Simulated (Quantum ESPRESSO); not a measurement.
# Energy and gap at +3 % biaxial strain: 2H-WSTe, 1 layer

How the rows were computed: Quantum ESPRESSO 7.5 driven by ASE, PBE, GBRV ultrasoft, ESM (bc1); atomic heights clamped; cell area 9.815 Å² at zero strain.

```
strain (%)  energy (meV a cell)  gap on the mesh (eV)
        −3               128.63                 1.455
      −1.5                35.71                 1.356
         0                 0.00                 1.214
      +1.5                15.46                 1.018
```

To predict: What are energy and gap at +3 %, and how stiff is the sheet?

**Fit.** About zero, E'' = (35.71 + 15.46 − 2 × 0.00)/1.5² = 22.74 meV per %² and E' = (15.46 − 35.71)/3 = −6.75 meV per %. With E = A K ε², where K = (C11 + C22)/2 + C12 (C11 + C12 for a hexagonal sheet), K = 22.74 × 10/(2 × 9.815) × 16.02 = 186 N/m. The parabola gives E(+3 %) = 0.00 + 3 × (−6.75) + 4.5 × 22.74 = 82.1 meV. Continuing the last slope, the gap is 2 × 1.018 − 1.214 = 0.822 eV.

**The withheld run.** E = 76.4 meV and the gap 0.841 eV. The parabola misses by +5.7 meV, too high, since bonds soften under tension. The gap's line misses by −0.019 eV.

**Limits.** Clamped heights stiffen sheets with several planes. Semilocal gap, no spin-orbit coupling.

Run time: 4.3 min on 2 MPI ranks of Arm Neoverse V2, shared host (Quantum ESPRESSO, whole script of 5 runs, PBE, TeWS, k-mesh 12×12×1, cutoff 40 Ry).

[Logs are printed without paths, hosts, clocks, repeated set-up lines and the standing remarks that a program may print on its own settings, such as how far it seeks lower states.]
